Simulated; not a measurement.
# Ge2WN4 (MoSi2N4-type monolayer): the gap up the ladder of methods, part 2 of 2

Aim: the gap of Ge2WN4 (MoSi2N4-type monolayer) at several levels of theory on one structure, with the time that each takes.

Density functionals, hybrids and G0W0, plane waves, PAW. Known limits of the many-body steps: finite bands, screening cutoff and k mesh; no spin-orbit coupling in G0W0; screening cutoff under 40 eV in some runs; crude mesh.

So far. Step 5 (PBE0 on the 6×6×1 mesh): Over mesh and listed points the gap is 2.284 eV, from k = Γ to k = (0.333, 0.333, 0.000). The least direct gap found is 2.954 eV, at k = (0.333, 0.333, 0.000). PBE0 against HSE06: 2.284 − 1.638 = +0.646 eV, with the same mesh, files and cutoff, and both edges at the same k points. The program's warnings for this run: metallic iterate; xc potential rough in thin density.

In doubt: masses and optical values from hybrid runs of this build are listed as unsure (step 7), which bears on the screening that GW takes from such a start.

### Step 7. G0W0@HSE06, 6×6×1 mesh, 166 empty bands, screening to 39 eV, PAW set soft_1 files

This step: G0W0 on HSE06, plane waves, PAW; PAW set soft_1.

Contents of input.yaml:

```yaml
crystal:
  lattice:
    - [3.0225679901, 0.0, 0.0]
    - [-1.511283995, 2.6176206641, 0.0]
    - [0.0, 0.0, 38.0]
  atoms:
    - { symbol: W, position: [0.0, 0.0, 0.5] }
    - { symbol: "N", position: [0.3333333333, 0.6666666667, 0.5320268673] }
    - { symbol: "N", position: [0.3333333333, 0.6666666667, 0.4679731327] }
    - { symbol: Ge, position: [0.3333333333, 0.6666666667, 0.5814330809] }
    - { symbol: Ge, position: [0.3333333333, 0.6666666667, 0.4185669191] }
    - { symbol: "N", position: [0.6666666667, 0.3333333333, 0.5976206751] }
    - { symbol: "N", position: [0.6666666667, 0.3333333333, 0.4023793249] }
  periodic: [true, true, false]
kpoints:
  mp_grid: { grid: [6, 6, 1] }
hamiltonian:
  xc: hse06
  pseudopotentials: { kind: paw, paw: { folder: soft_1 } }
scf:
  occupations: { method: fixed }
gw:
  n_empty_bands: 166
  ecut_chi: 39.0
  qp_bands: [v2, c2]
  qp_kpoints: band_edges
  screening: { model: contour_deformation }
```

Started as:

```bash
dft run input.yaml --threads 4 --pin off --max-ram 17510MiB --backend cpu --events-out ev --progress --plain --runs-dir out
```

Numbers of over 12 decimals in the logs are rounded to 6 here.

The program printed:

```text
[...]
Crystal: 7 atoms, lattice volume = 300.654 Å³
Basis set: ecut = 420 eV, 5767 PW (Γ)
Bands: 38, of which v1, the nominal top of the filled ones, is band 31 counted from 1 (30 counted from 0)
Symmetry: 12 space group operations
[...]
k-points: 7 of 36 (time reversal used)
[...]
1    32     -2.9035   -12.8031    -3.3499   -17.1161  0.8012    -1.9210    -1.9404  root
     1    33     -2.2825   -12.2764    -3.8519   -17.0290  0.7997    -1.3635    -1.3818  root
[...]
6    30     -8.9525   -21.4121     3.6376   -18.0709  0.7731    -8.6569    -8.6562  root
     6    31     -6.3404   -20.1124     1.1167   -19.5182  0.7899    -5.8212    -5.8179  root
     6    32     -4.0404   -16.4371    -2.6276   -20.0682  0.7880    -3.0166    -3.0369  root
     6    33     -1.2075   -14.5724    -4.1340   -19.6518  0.7781    -0.2379    -0.2622  root
[key lines of the parts left out:]
Free energy (F): -20515.649636 eV
Fermi energy:    -5.678548 eV
```

Run time: 4.3 min. Hardware: 4 threads of Arm Neoverse V1, shared host; peak memory 6.4 GiB.

Numbers from this step:

```yaml
bands_summed: 197
plane_waves_in_the_screening_matrix: 189
g0w0_gap_over_the_corrected_points: 2.111 eV
k_of_the_valence_top: 0, 0, 0
k_of_the_conduction_bottom: 0.3333, 0.3333, 0
starting_gap_on_the_mesh: 1.638 eV
z_at_the_valence_top: 0.7931
z_at_the_conduction_bottom: 0.7880
least_direct_g0w0_gap_over_the_corrected_points: 2.781 eV
```

Over 6 of 7 irreducible mesh points the G0W0 gap is 2.111 eV, from k = Γ to k = (0.333, 0.333, 0.000). The HSE06 gap of this run on the mesh is 1.638 eV. The two states that bound the G0W0 gap lie that far apart at the start, so the correction of the gap is 2.111 − 1.638 = +0.473 eV. G0W0@HSE06 against G0W0@PBE with 197 bands (a further run, in the table below): 2.111 − 1.920 = +0.191 eV, with the same mesh, files and cutoffs, and both edges at the same k points. The program's warnings for this run: metallic iterate.

### Step 8. The ladder

Each gap is the least one over the points named; times are wall times on shared hosts, not benchmarks. A G0W0 time includes the run's own self-consistent start. Runs with listed points see these and the mesh alone, so an edge that moves elsewhere is missed. Rows marked * are further runs, not shown as steps, whose inputs differ from the G0W0 step on the same start in the columns given; solver thresholds can differ too.

```
     level   mesh       files, cutoff  bands summed, screening                           points  gap (eV)            valence top      conduction bottom  least direct gap (eV)     time
       PBE  9×9×1  soft_1 PAW, 420 eV                        -                    mesh and path     1.261  (0.033, 0.033, 0.000)  (0.333, 0.333, 0.000)                  1.764     12 s
   PBE+SOC  9×9×1  soft_1 PAW, 420 eV                        -                    mesh and path     1.245  (0.033, 0.033, 0.000)  (0.333, 0.333, 0.000)                  1.602     86 s
     HSE06  6×6×1  soft_1 PAW, 420 eV                        -           mesh and listed points     1.638                      Γ  (0.333, 0.333, 0.000)                  2.300  1.7 min
      PBE0  6×6×1  soft_1 PAW, 420 eV                        -           mesh and listed points     2.284                      Γ  (0.333, 0.333, 0.000)                  2.954  1.8 min
 G0W0@PBE*  6×6×1  soft_1 PAW, 420 eV              89, 19.5 eV   6 of 7 irreducible mesh points     2.003                      Γ  (0.333, 0.333, 0.000)                  2.571     28 s
 G0W0@PBE*  6×6×1  soft_1 PAW, 420 eV               197, 39 eV   6 of 7 irreducible mesh points     1.920                      Γ  (0.333, 0.333, 0.000)                  2.531     69 s
  G0W0@PBE  6×6×1  soft_1 PAW, 420 eV               388, 65 eV   6 of 7 irreducible mesh points     1.882                      Γ  (0.333, 0.333, 0.000)                  2.538  4.2 min
 G0W0@PBE*  6×6×1  soft_1 PAW, 420 eV             688, 97.5 eV   6 of 7 irreducible mesh points     1.896                      Γ  (0.333, 0.333, 0.000)                  2.568   17 min
 G0W0@PBE*  9×9×1  soft_1 PAW, 420 eV               197, 39 eV  6 of 12 irreducible mesh points     1.957                      Γ  (0.333, 0.333, 0.000)                  2.525  3.7 min
 G0W0@PBE*  3×3×1  soft_1 PAW, 420 eV               197, 39 eV    all 3 irreducible mesh points     1.346                      Γ  (0.333, 0.333, 0.000)                  2.059     18 s
G0W0@HSE06  6×6×1  soft_1 PAW, 420 eV               197, 39 eV   6 of 7 irreducible mesh points     2.111                      Γ  (0.333, 0.333, 0.000)                  2.781  4.3 min
```

### Step 9. Results

```json
{
  "PBE, over mesh and path": "1.261 eV",
  "PBE+SOC, over mesh and path": "1.245 eV",
  "HSE06, over mesh and listed points": "1.638 eV",
  "PBE0, over mesh and listed points": "2.284 eV",
  "G0W0@PBE (388 bands, 6×6×1), over 6 of 7 irreducible mesh points": "1.882 eV",
  "G0W0@HSE06, over 6 of 7 irreducible mesh points": "2.111 eV",
  "known limits": "finite bands, screening cutoff and k mesh; no spin-orbit coupling in G0W0; screening cutoff under 40 eV in some runs; crude mesh"
}
```

The rows run from 1.245 eV (PBE+SOC) to 2.284 eV (PBE0). They differ in mesh, bands and screening cutoff of G0W0 and the points over which the gap was sought as well as in level, so only pairs that share these are like for like. PBE+SOC against PBE: 1.245 − 1.261 = −0.016 eV, with the same mesh, set of files (read in its fully relativistic form for the spin-orbit run) and cutoff, and both edges at the same k points. PBE0 against HSE06: 2.284 − 1.638 = +0.646 eV, with the same mesh, files and cutoff, and both edges at the same k points. G0W0@HSE06 against G0W0@PBE with 197 bands: 2.111 − 1.920 = +0.191 eV, with the same mesh, files and cutoffs, and both edges at the same k points. G0W0@PBE (388 bands, 6×6×1) moves the gap of its own start on the mesh by 1.882 − 1.315 = +0.567 eV, between the same two levels. Over mesh and path, PBE puts the valence top at k = (0.033, 0.033, 0.000), where no G0W0 correction was computed. The G0W0 gap over the whole zone is therefore not known from this run; at its settings it can only be equal to or under the 1.882 eV found, and no correction is carried over from another point. For the start itself the gap is 1.261 eV over mesh and path and 1.315 eV on the mesh of the G0W0 run, in runs that differ in mesh (9×9×1 and 6×6×1). G0W0@HSE06 moves the gap of its own start on the mesh by 2.111 − 1.638 = +0.473 eV, between the same two levels. Both edges that HSE06 shows over mesh and listed points lie at k points where levels were corrected. Levels at other points were not corrected, so a lower G0W0 gap elsewhere in the zone is not ruled out. What spin-orbit coupling does to the G0W0 levels was not computed, so no sum with the G0W0 gap is formed. For G0W0@PBE: from 89 bands and 19.5 eV to 688 bands and 97.5 eV the gap moves by 1.896 − 2.003 = −0.107 eV (rung by rung 2.003, 1.920, 1.882, 1.896 eV); bands and screening cutoff rise together, so their parts are not told apart. The gap turns back along the series (2.003, 1.920, 1.882, 1.896 eV), so no line is drawn and the limit is not known. The other G0W0 rows are shown at one basis each (197 bands), so their distance from the limit is not known here. With the 9×9×1 mesh in place of the 6×6×1 mesh and all else as in the G0W0@PBE row with 197 bands, the gap differs by 1.957 − 1.920 = +0.037 eV, and that of the start by 1.320 − 1.315 = +0.005 eV. With the 3×3×1 mesh in place of the 6×6×1 mesh and all else as in the G0W0@PBE row with 197 bands, the gap differs by 1.346 − 1.920 = −0.574 eV, and that of the start by 1.213 − 1.315 = −0.102 eV. For G0W0@HSE06: the program's warnings for this run: metallic iterate. The G0W0 runs are scalar-relativistic. G0W0 is shown with one set of atomic data (soft_1 PAW), so the error from the files is not known here. A screening cutoff under 40 eV is crude: G0W0@HSE06 with 197 bands at 39 eV, G0W0@PBE with 89 bands at 19.5 eV and G0W0@PBE with 197 bands at 39 eV. The 3×3×1 mesh is crude for this cell: the images of its supercell lie only 9 Å apart.

[Paths, hosts, dates, memory and timing lines, banners, echoed tables and standing remarks are left out of the program output.]

[Logs are printed without paths, hosts, clocks, repeated set-up lines and the standing remarks that a program may print on its own settings, such as how far it seeks lower states.]

[Runs of the session that timed out or met a known fault of the program may be left out.]

[Cells called generated may have been cut or substituted from an entry of the Crystallography Open Database or the Materials Project.]

[Hosts, paths, dates, database ids (printed as entryN), source tags and the programs' standing remarks are cut or masked in the printed files.]
